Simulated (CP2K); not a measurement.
# NEXAFS of isobutene from linear-response TDDFT, part 2 of 2

Aim: the absorption lines of gas-phase isobutene (C K edge), atom by atom, and how they depend on functional, basis and the core-level correction.

CP2K 2026.2; core excitations of isobutene by linear-response TDDFT with core-valence separation.

So far. Step 2 (Geometry): The optimisation converged. Bond lengths (Å): C1–C2 1.505, C2–C3 1.505, C2–C4 1.341, C–H 1.091 to 1.102.

## 4. GW2X correction, C K edge

Level of this step: core excitations by linear-response TDDFT with core-valence separation, all-electron GAPW, PBEh(45%), GW2X correction of the core level (CP2K).

Changed: GW2X switched on. The orbitals of the earlier run with this functional and basis are copied in, so most of the SCF is skipped.

File run.inp:

```
&GLOBAL
  PROJECT mol
  RUN_TYPE ENERGY
  PRINT_LEVEL LOW
  PREFERRED_DIAG_LIBRARY SCALAPACK
&END GLOBAL
&FORCE_EVAL
  &DFT
    BASIS_SET_FILE_NAME EMSL_BASIS_SETS
    POTENTIAL_FILE_NAME POTENTIAL
    AUTO_BASIS RI_XAS MEDIUM
    CHARGE 0
    &MGRID
      CUTOFF 300
      REL_CUTOFF 50
      NGRIDS 5
    &END MGRID
    &QS
      METHOD GAPW
    &END QS
    &POISSON
      PERIODIC NONE
      PSOLVER WAVELET
    &END POISSON
    &SCF
      SCF_GUESS RESTART
      EPS_SCF 1.0E-07
      MAX_SCF 60
    &END SCF
    &XC
      &XC_FUNCTIONAL
        &HYB_GGA_XC_PBEH
          _BETA 0.45
        &END HYB_GGA_XC_PBEH
      &END XC_FUNCTIONAL
      &HF
        FRACTION 0.45
        &MEMORY
          MAX_MEMORY 3600
        &END MEMORY
      &END HF
    &END XC
    &XAS_TDP
      &DONOR_STATES
        DEFINE_EXCITED BY_INDEX
        ATOM_LIST 1 2 4
        STATE_TYPES 1s 1s 1s
        N_SEARCH 4
        LOCALIZE
      &END DONOR_STATES
      TAMM_DANCOFF T
      N_EXCITED 30
      GRID C 150 200
      &KERNEL
        RI_REGION 3
        &XC_FUNCTIONAL
          &HYB_GGA_XC_PBEH
            _BETA 0.45
          &END HYB_GGA_XC_PBEH
        &END XC_FUNCTIONAL
        &EXACT_EXCHANGE
          FRACTION 0.45
        &END EXACT_EXCHANGE
      &END KERNEL
      &GW2X
      &END GW2X
    &END XAS_TDP
    &LOCALIZE
    &END LOCALIZE
  &END DFT
  &SUBSYS
    &CELL
      ABC 13 13 13
      PERIODIC NONE
    &END CELL
    &TOPOLOGY
      &CENTER_COORDINATES
      &END CENTER_COORDINATES
    &END TOPOLOGY
    &COORD
      C    -1.160670   -0.782039    0.079088
      C    -0.032930    0.213029    0.022028
      C     1.337628   -0.367787   -0.202996
      C    -0.235281    1.530692    0.166315
      H    -0.998475   -1.515440    0.885479
      H    -1.221104   -1.360319   -0.857194
      H    -2.128702   -0.293165    0.245763
      H     1.597437   -1.084692    0.592477
      H     2.110243    0.410759   -0.233097
      H     1.374623   -0.929336   -1.150584
      H     0.591491    2.240911    0.123277
      H    -1.234260    1.937387    0.329443
    &END COORD
    &KIND C
      BASIS_SET aug-cc-pVDZ
      POTENTIAL ALL
    &END KIND
    &KIND H
      BASIS_SET aug-cc-pVDZ
      POTENTIAL ALL
    &END KIND
  &END SUBSYS
&END FORCE_EVAL
```

The run is started by

```console
> OMP_NUM_THREADS=2 cp2k.psmp -i run.inp -o run.out
```

Numbers of over 12 decimals in the logs are rounded to 6 here.

What it wrote:

```text
 [... SCF ...]
 Total energy:                                              -157.066791
 [...]
  # Start of calculations for donor state of type 1s for atom   2 of kind C
    The following localized MO(s) have been associated with the donor state(s)
    based on the overlap with the components of a minimal STO basis:
                                             Spin   MO index     overlap(sum)
                                                1          1          0.98509
    The next best overlap for spin 1 is 0.00000 for MO with index    1
    Mulliken population analysis retricted to the associated MO(s) yields:
                                                  Spin  MO index     charge
                                                     1         1      0.984
    - GW2X correction for donor MO with spin  1 and MO index    1:
                             iteration                convergence (eV)
                                     1                       11.375879
                                     2                        1.922556
                                     3                        0.022563
                                     4                        0.000003
      Final GW2X shift for this donor MO (eV):   5.779856
    Calculations done:
    First singlet XAS excitation energy (eV):                287.276349
    Ionization potentials for XPS (GW2X):                    291.983517
  # Start of calculations for donor state of type 1s for atom   4 of kind C
    The following localized MO(s) have been associated with the donor state(s)
    based on the overlap with the components of a minimal STO basis:
                                             Spin   MO index     overlap(sum)
                                                1          4          0.98466
    The next best overlap for spin 1 is 0.00000 for MO with index    1
    Mulliken population analysis retricted to the associated MO(s) yields:
                                                  Spin  MO index     charge
                                                     1         4      0.984
    - GW2X correction for donor MO with spin  1 and MO index    4:
                             iteration                convergence (eV)
[...]
Final GW2X shift for this donor MO (eV):   6.059808
    Calculations done:
    First singlet XAS excitation energy (eV):                287.199138
    Ionization potentials for XPS (GW2X):                    291.448909
  # Computing the RI 3-center Exchange integrals for batch    2(/   2) of 1 atoms of kind: C
  # Start of calculations for donor state of type 1s for atom   1 of kind C
    The following localized MO(s) have been associated with the donor state(s)
    based on the overlap with the components of a minimal STO basis:
                                             Spin   MO index     overlap(sum)
                                                1          3          0.98830
    The next best overlap for spin 1 is 0.00000 for MO with index    1
    Mulliken population analysis retricted to the associated MO(s) yields:
                                                  Spin  MO index     charge
                                                     1         3      0.988
    - GW2X correction for donor MO with spin  1 and MO index    3:
                             iteration                convergence (eV)
[...]
3                        0.010002
                                     4                        0.000000
      Final GW2X shift for this donor MO (eV):   6.364844
    Calculations done:
    First singlet XAS excitation energy (eV):                290.012237
    Ionization potentials for XPS (GW2X):                    292.035446
  !===========================================================================!
  !     End of TDDFPT driven X-rays absorption spectroscopy calculations      !
  !===========================================================================!
 ENERGY| Total FORCE_EVAL ( QS ) energy [hartree]           -156.119541
```

The job ended after 27 s (2 threads of Arm Neoverse V1, shared host; peak memory 1.6 GiB; 48 s of CPU time).

The closing ENERGY line (-156.120 Ha) differs from the SCF total energy (-157.067 Ha); it is printed after the GW2X step and isn't used here.

Against PBEh(45%) in aug-cc-pVDZ, the leading lines move by +6.36 eV (C1, to 290.84), +5.78 eV (C2, to 287.28) and +6.06 eV (C4, to 287.20).

```
atom  GW2X shift (eV)  core ionisation energy (eV)  leading line (eV)  term value (eV)
  C1             6.36                       292.04             290.84             1.20
  C2             5.78                       291.98             287.28             4.70
  C4             6.06                       291.45             287.20             4.25
```

## 5. Another functional, C K edge

Changed: functional from PBEh(45%) to PBE0.

File run.inp:

```
&GLOBAL
  PROJECT mol
  RUN_TYPE ENERGY
  PRINT_LEVEL LOW
  PREFERRED_DIAG_LIBRARY SCALAPACK
&END GLOBAL
&FORCE_EVAL
  &DFT
    BASIS_SET_FILE_NAME EMSL_BASIS_SETS
    POTENTIAL_FILE_NAME POTENTIAL
    AUTO_BASIS RI_XAS MEDIUM
    CHARGE 0
    &MGRID
      CUTOFF 300
      REL_CUTOFF 50
      NGRIDS 5
    &END MGRID
    &QS
      METHOD GAPW
    &END QS
    &POISSON
      PERIODIC NONE
      PSOLVER WAVELET
    &END POISSON
    &SCF
      SCF_GUESS ATOMIC
      EPS_SCF 1.0E-07
      MAX_SCF 60
    &END SCF
    &XC
      &XC_FUNCTIONAL
        &HYB_GGA_XC_PBEH
        &END HYB_GGA_XC_PBEH
      &END XC_FUNCTIONAL
      &HF
        FRACTION 0.25
        &MEMORY
          MAX_MEMORY 3600
        &END MEMORY
      &END HF
    &END XC
    &XAS_TDP
      &DONOR_STATES
        DEFINE_EXCITED BY_INDEX
        ATOM_LIST 1 2 4
        STATE_TYPES 1s 1s 1s
        N_SEARCH 4
        LOCALIZE
      &END DONOR_STATES
      TAMM_DANCOFF T
      N_EXCITED 30
      GRID C 150 200
      &KERNEL
        RI_REGION 3
        &XC_FUNCTIONAL
          &HYB_GGA_XC_PBEH
          &END HYB_GGA_XC_PBEH
        &END XC_FUNCTIONAL
        &EXACT_EXCHANGE
          FRACTION 0.25
        &END EXACT_EXCHANGE
      &END KERNEL
    &END XAS_TDP
    &LOCALIZE
    &END LOCALIZE
  &END DFT
  &SUBSYS
    &CELL
      ABC 13 13 13
      PERIODIC NONE
    &END CELL
    &TOPOLOGY
      &CENTER_COORDINATES
      &END CENTER_COORDINATES
    &END TOPOLOGY
    &COORD
      C    -1.160670   -0.782039    0.079088
      C    -0.032930    0.213029    0.022028
      C     1.337628   -0.367787   -0.202996
      C    -0.235281    1.530692    0.166315
      H    -0.998475   -1.515440    0.885479
      H    -1.221104   -1.360319   -0.857194
      H    -2.128702   -0.293165    0.245763
      H     1.597437   -1.084692    0.592477
      H     2.110243    0.410759   -0.233097
      H     1.374623   -0.929336   -1.150584
      H     0.591491    2.240911    0.123277
      H    -1.234260    1.937387    0.329443
    &END COORD
    &KIND C
      BASIS_SET aug-cc-pVDZ
      POTENTIAL ALL
    &END KIND
    &KIND H
      BASIS_SET aug-cc-pVDZ
      POTENTIAL ALL
    &END KIND
  &END SUBSYS
&END FORCE_EVAL
```

What it wrote:

```text
 [... SCF ...]
 Total energy:                                              -157.039649
 [...]
  # Start of calculations for donor state of type 1s for atom   2 of kind C
    The following localized MO(s) have been associated with the donor state(s)
    based on the overlap with the components of a minimal STO basis:
                                             Spin   MO index     overlap(sum)
                                                1          1          0.98184
[...]
Mulliken population analysis retricted to the associated MO(s) yields:
                                                  Spin  MO index     charge
                                                     1         3      0.986
    Calculations done:
    First singlet XAS excitation energy (eV):                276.940487
  !===========================================================================!
  !     End of TDDFPT driven X-rays absorption spectroscopy calculations      !
  !===========================================================================!
 ENERGY| Total FORCE_EVAL ( QS ) energy [hartree]           -157.039649
```

Elapsed: 57 s, on 2 threads; peak memory 1.6 GiB; 1.7 min of CPU time.

Against PBEh(45%) in aug-cc-pVDZ, the leading lines move by -5.35 eV (C2, to 276.15) and -5.56 eV (C4, to 275.58); the strength of C2's goes from 0.0580 to 0.0468. For C1 the rule picks another line of the list in the two runs, so no shift is given. The next line of C2 over the strength cut lies 2.83 eV higher, against 4.30.

## 6. Another basis, C K edge

Changed: basis from aug-cc-pVDZ to aug-pc-1.

File run.inp:

```
&GLOBAL
  PROJECT mol
  RUN_TYPE ENERGY
  PRINT_LEVEL LOW
  PREFERRED_DIAG_LIBRARY SCALAPACK
&END GLOBAL
&FORCE_EVAL
  &DFT
    BASIS_SET_FILE_NAME EMSL_BASIS_SETS
    POTENTIAL_FILE_NAME POTENTIAL
    AUTO_BASIS RI_XAS MEDIUM
    CHARGE 0
    &MGRID
      CUTOFF 300
      REL_CUTOFF 50
      NGRIDS 5
    &END MGRID
    &QS
      METHOD GAPW
    &END QS
    &POISSON
      PERIODIC NONE
      PSOLVER WAVELET
    &END POISSON
    &SCF
      SCF_GUESS ATOMIC
      EPS_SCF 1.0E-07
      MAX_SCF 60
    &END SCF
    &XC
      &XC_FUNCTIONAL
        &HYB_GGA_XC_PBEH
          _BETA 0.45
        &END HYB_GGA_XC_PBEH
      &END XC_FUNCTIONAL
      &HF
        FRACTION 0.45
        &MEMORY
          MAX_MEMORY 3600
        &END MEMORY
      &END HF
    &END XC
    &XAS_TDP
      &DONOR_STATES
        DEFINE_EXCITED BY_INDEX
        ATOM_LIST 1 2 4
        STATE_TYPES 1s 1s 1s
        N_SEARCH 4
        LOCALIZE
      &END DONOR_STATES
      TAMM_DANCOFF T
      N_EXCITED 30
      GRID C 150 200
      &KERNEL
        RI_REGION 3
        &XC_FUNCTIONAL
          &HYB_GGA_XC_PBEH
            _BETA 0.45
          &END HYB_GGA_XC_PBEH
        &END XC_FUNCTIONAL
        &EXACT_EXCHANGE
          FRACTION 0.45
        &END EXACT_EXCHANGE
      &END KERNEL
    &END XAS_TDP
    &LOCALIZE
    &END LOCALIZE
  &END DFT
  &SUBSYS
    &CELL
      ABC 13 13 13
      PERIODIC NONE
    &END CELL
    &TOPOLOGY
      &CENTER_COORDINATES
      &END CENTER_COORDINATES
    &END TOPOLOGY
    &COORD
      C    -1.160670   -0.782039    0.079088
      C    -0.032930    0.213029    0.022028
      C     1.337628   -0.367787   -0.202996
      C    -0.235281    1.530692    0.166315
      H    -0.998475   -1.515440    0.885479
      H    -1.221104   -1.360319   -0.857194
      H    -2.128702   -0.293165    0.245763
      H     1.597437   -1.084692    0.592477
      H     2.110243    0.410759   -0.233097
      H     1.374623   -0.929336   -1.150584
      H     0.591491    2.240911    0.123277
      H    -1.234260    1.937387    0.329443
    &END COORD
    &KIND C
      BASIS_SET aug-pc-1
      POTENTIAL ALL
    &END KIND
    &KIND H
      BASIS_SET aug-pc-1
      POTENTIAL ALL
    &END KIND
  &END SUBSYS
&END FORCE_EVAL
```

What it wrote:

```text
 [... SCF ...]
 Total energy:                                              -157.024451
 [...]
  # Start of calculations for donor state of type 1s for atom   2 of kind C
    The following localized MO(s) have been associated with the donor state(s)
    based on the overlap with the components of a minimal STO basis:
                                             Spin   MO index     overlap(sum)
                                                1          1          0.98851
[...]
Mulliken population analysis retricted to the associated MO(s) yields:
                                                  Spin  MO index     charge
                                                     1         3      0.991
    Calculations done:
    First singlet XAS excitation energy (eV):                283.405427
  !===========================================================================!
  !     End of TDDFPT driven X-rays absorption spectroscopy calculations      !
  !===========================================================================!
 ENERGY| Total FORCE_EVAL ( QS ) energy [hartree]           -157.024451
```

The job ended after 59 s (2 threads; peak memory 1.6 GiB).

Against PBEh(45%) in aug-cc-pVDZ, the leading lines move by -0.31 eV (C2, to 281.19) and -0.26 eV (C4, to 280.88); the strength of C2's goes from 0.0580 to 0.0609. For C1 the rule picks another line of the list in the two runs, so no shift is given.

```
                             atom  energy (eV)  states  strength, one atom
C1 (bonded to C and 3 H), 2 alike       283.40       2              0.0093
                                        284.21       1              0.0192
                                        284.56       1              0.0151
                                        285.03       1              0.0040
               C2 (bonded to 3 C)       281.19       1              0.0609
                                        285.47       1              0.0065
                                        285.63       1              0.0016
                                        286.90       1              0.0127
         C4 (bonded to C and 2 H)       280.88       1              0.0486
                                        283.38       1              0.0046
                                        284.00       1              0.0169
                                        284.23       1              0.0026
```

## 7. Another input, C K edge

In this try the input is made faulty on purpose, to show what that does.

File run.inp:

```
&GLOBAL
  PROJECT mol
  RUN_TYPE ENERGY
  PRINT_LEVEL LOW
  PREFERRED_DIAG_LIBRARY SCALAPACK
&END GLOBAL
&FORCE_EVAL
  &DFT
    BASIS_SET_FILE_NAME EMSL_BASIS_SETS
    POTENTIAL_FILE_NAME POTENTIAL
    AUTO_BASIS RI_XAS MEDIUM
    CHARGE 0
    &MGRID
      CUTOFF 300
      REL_CUTOFF 50
      NGRIDS 5
    &END MGRID
    &QS
      METHOD GAPW
    &END QS
    &POISSON
      PERIODIC NONE
      PSOLVER WAVELET
    &END POISSON
    &SCF
      SCF_GUESS RESTART
      EPS_SCF 1.0E-07
      MAX_SCF 60
    &END SCF
    &XC
      &XC_FUNCTIONAL
        &HYB_GGA_XC_PBEH
          _BETA 0.45
        &END HYB_GGA_XC_PBEH
      &END XC_FUNCTIONAL
      &HF
        FRACTION 0.45
        &MEMORY
          MAX_MEMORY 3600
        &END MEMORY
      &END HF
    &END XC
    &XAS_TDP
      &DONOR_STATES
        DEFINE_EXCITED BY_INDEX
        ATOM_LIST 1 2 4
        STATE_TYPES 1s 1s 1s
        N_SEARCH 4
        LOCALIZE
      &END DONOR_STATES
      TAMM_DANCOFF T
      N_EXCITED 30
      GRID C 10 15
      &KERNEL
        RI_REGION 3
        &XC_FUNCTIONAL
          &HYB_GGA_XC_PBEH
            _BETA 0.45
          &END HYB_GGA_XC_PBEH
        &END XC_FUNCTIONAL
        &EXACT_EXCHANGE
          FRACTION 0.45
        &END EXACT_EXCHANGE
      &END KERNEL
    &END XAS_TDP
    &LOCALIZE
    &END LOCALIZE
  &END DFT
  &SUBSYS
    &CELL
      ABC 13 13 13
      PERIODIC NONE
    &END CELL
    &TOPOLOGY
      &CENTER_COORDINATES
      &END CENTER_COORDINATES
    &END TOPOLOGY
    &COORD
      C    -1.160670   -0.782039    0.079088
      C    -0.032930    0.213029    0.022028
      C     1.337628   -0.367787   -0.202996
      C    -0.235281    1.530692    0.166315
      H    -0.998475   -1.515440    0.885479
      H    -1.221104   -1.360319   -0.857194
      H    -2.128702   -0.293165    0.245763
      H     1.597437   -1.084692    0.592477
      H     2.110243    0.410759   -0.233097
      H     1.374623   -0.929336   -1.150584
      H     0.591491    2.240911    0.123277
      H    -1.234260    1.937387    0.329443
    &END COORD
    &KIND C
      BASIS_SET aug-cc-pVDZ
      POTENTIAL ALL
    &END KIND
    &KIND H
      BASIS_SET aug-cc-pVDZ
      POTENTIAL ALL
    &END KIND
  &END SUBSYS
&END FORCE_EVAL
```

What it wrote:

```text
 [... SCF ...]
 Total energy:                                              -157.066791
 [...]
  # Start of calculations for donor state of type 1s for atom   2 of kind C
    The following localized MO(s) have been associated with the donor state(s)
    based on the overlap with the components of a minimal STO basis:
                                             Spin   MO index     overlap(sum)
                                                1          1          0.98509
[...]
Mulliken population analysis retricted to the associated MO(s) yields:
                                                  Spin  MO index     charge
                                                     1         3      0.988
    Calculations done:
    First singlet XAS excitation energy (eV):                283.647985
  !===========================================================================!
  !     End of TDDFPT driven X-rays absorption spectroscopy calculations      !
  !===========================================================================!
 ENERGY| Total FORCE_EVAL ( QS ) energy [hartree]           -157.066791
```

Run time: 16 s. Hardware: 2 threads; peak memory 1.5 GiB.

The input has a fault: the atomic grid of the kernel is far too coarse. Against PBEh(45%) in aug-cc-pVDZ, the leading lines move by 0.00 eV (C1, to 284.48), +0.01 eV (C2, to 281.51) and +0.01 eV (C4, to 281.15).

```
                             atom  energy (eV)  states  strength, one atom
C1 (bonded to C and 3 H), 2 alike       283.65       1              0.0036
                                        283.67       1              0.0054
                                        284.48       1              0.0192
                                        284.84       1              0.0159
               C2 (bonded to 3 C)       281.51       1              0.0578
                                        285.81       1              0.0067
                                        286.00       1              0.0020
                                        287.06       1              0.0016
         C4 (bonded to C and 2 H)       281.15       1              0.0462
                                        283.64       1              0.0045
                                        284.27       1              0.0168
                                        284.51       1              0.0027
```

## 8. The C K edge level by level

```
           level  exact exchange (%)  C1 (eV)  C2 (eV)  C4 (eV)
            PBE0                  25  277.92*   276.15   275.58
       PBEh(45%)                  45  284.48*   281.50   281.14
PBEh(45%) + GW2X                  45  290.84*   287.28   287.20
```

Leading lines; a star marks one with a weaker line over the strength cut below it.

## 9. Summary of results

- C 1s ionisation energy, PBEh(45%) + GW2X: C1 292.04, C2 291.98 and C4 291.45 eV
- C K edge, leading lines, PBEh(45%) + GW2X: C1 290.84 eV, C2 287.28 eV and C4 287.20 eV

In words: At PBEh(45%) + GW2X the leading lines run from C4 (bonded to C and 2 H) to C1 (bonded to C and 3 H) over 3.64 eV. Lines are vertical, at one geometry, with no vibrational structure. GW2X ionisation energies and lines can be off by 1 to 2 eV either way, and a good line position may hide errors that cancel. These values hold no scalar relativity, about 0.1 eV for C 1s. Rydberg lines, and the discretised continuum above threshold, depend on the basis and the box.

[Banner, clock and machine lines of the logs are left out without a mark of their own.]

[Logs are printed without paths, hosts, clocks, repeated set-up lines and the standing remarks that a program may print on its own settings, such as how far it seeks lower states.]

[Hosts, paths, dates, database ids (printed as entryN), source tags and the programs' standing remarks are cut or masked in the printed files.]
